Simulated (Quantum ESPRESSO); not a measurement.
# Energy and gap at +3 % biaxial strain: 1T-SnSSe, 1 layer

Method. Quantum ESPRESSO 7.5 driven by ASE, PBE, GBRV ultrasoft, ESM (bc1); atomic heights clamped; cell area 12.414 Å² at zero strain.

```tsv
strain (%)	energy (meV a cell)	gap on the mesh (eV)
−3	74.86	0.903
−1.5	17.83	0.935
0	0.00	0.959
+1.5	16.71	0.975
```

**Question.** What are energy and gap at +3 %, and how stiff is the sheet?

By hand: About zero, E'' = (17.83 + 16.71 − 2 × 0.00)/1.5² = 15.35 meV per %² and E' = (16.71 − 17.83)/3 = −0.37 meV per %. With E = A K ε², where K = (C11 + C22)/2 + C12 (C11 + C12 for a hexagonal sheet), K = 15.35 × 10/(2 × 12.414) × 16.02 = 99 N/m. The parabola gives E(+3 %) = 0.00 + 3 × (−0.37) + 4.5 × 15.35 = 68.0 meV. Continuing the last slope, the gap is 2 × 0.975 − 0.959 = 0.991 eV.

What the calculation gave: E = 63.8 meV and the gap 0.980 eV. The parabola misses by +4.2 meV, too high, since bonds soften under tension. The gap's line misses by +0.011 eV.

Caveats: Clamped heights stiffen sheets with several planes. Semilocal gap, no spin-orbit coupling.

Run time: 11 min on 2 MPI ranks of Arm Neoverse N1, shared host (Quantum ESPRESSO, whole script of 5 runs, PBE, SnSeS, k-mesh 12×12×1, cutoff 40 Ry).

[Logs are printed without paths, hosts, clocks, repeated set-up lines and the standing remarks that a program may print on its own settings, such as how far it seeks lower states.]
